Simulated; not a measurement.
Entries from a set of simulations; values are calculated unless marked as measured.

```json
{"subject": "Al5Pd3 (Pd on 38 % of the Al sites, one arrangement): core-level shifts", "lattice_ang": [[-3.929, 3.7857, 3.9318], [3.8565, -3.7591, 3.8327], [4.0967, 3.9267, -3.9052]], "atoms": [["Al", 0.0024, 0.2281, 0.7528], ["Al", 0.005, 0.5141, 0.5087], ["Al", 0.967, 0.751, 0.2453], ["Pd", 0.2411, 0.9918, 0.7179], ["Pd", 0.0344, 0.0168, 0.0328], ["Al", 0.2553, 0.2534, 0.5085], ["Al", 0.2513, 0.5068, 0.2481], ["Pd", 0.4805, 0.7256, 0.7254], ["Al", 0.2752, 0.7586, 0.9914], ["Al", 0.5086, 0.9983, 0.5059], ["Al", 0.5, 0.2566, 0.2458], ["Al", 0.7554, 0.5234, 0.7621], ["Pd", 0.4944, 0.4884, 0.9979], ["Pd", 0.7372, 0.7272, 0.491], ["Pd", 0.7584, 0.0398, 0.2773], ["Al", 0.7339, 0.2203, 0.9891]], "method": "DFT, r2SCAN, plane-wave PAW, default files, scalar-relativistic", "program": "unnamed code", "settings_of_one_run": "cutoff 500 eV, 6×6×6 k-mesh, Fermi-Dirac occupations, smearing width 0.08 eV, photon energies (21.2, 40.8, 150, 1486.7, 8047.8) eV, gaussian fwhm 0.2 eV, lorentzian fwhm at zero 0.1 eV, lorentzian slope 0.03 eV per eV, sample temperature 77 K, light linear, analyser angle 30 deg from the beam (unpolarised) or the polarisation (linear), emission gaussian fwhm 0.8 eV, DOS method Gaussian, spectral half width 0.15 eV, supercell matrix ([3, -1, -1], [-1, 3, -1], [-1, -1, 3]), paw, PAW set soft 2", "cost": "3 runs, 11 min in all on 4 threads of Intel Xeon 6975P-C (Granite Rapids), shared host (the runs of this entry)", "notes": "Spin–orbit coupling is left out, which matters for the heavy atoms here.", "results": {"spread_of_the_al_level_over_the_listed_sites": "0.03 eV", "spread_of_the_pd_level_over_the_listed_sites": "0.30 eV", "strongest_listed_peak_within_13_ev_of_the_zero_at_1486p7_ev": "4.3 eV binding, mostly Pd 4d", "strongest_listed_peak_within_13_ev_of_the_zero_at_21p2_ev": "4.3 eV binding, mostly Pd 4d", "pd_4d_centre_of_the_filled_part": "-3.93 eV (9.4 states an atom)"}}
```

[Logs are printed without paths, hosts, clocks, repeated set-up lines and the standing remarks that a program may print on its own settings, such as how far it seeks lower states.]

[Hosts, paths, dates, database ids (printed as entryN), source tags and the programs' standing remarks are cut or masked in the printed files.]

[Maps of the electrostatic potential energy from the program leave out the sawtooth potential of an applied field or a dipole correction, so their vacuum need not be flat; work functions include it.]
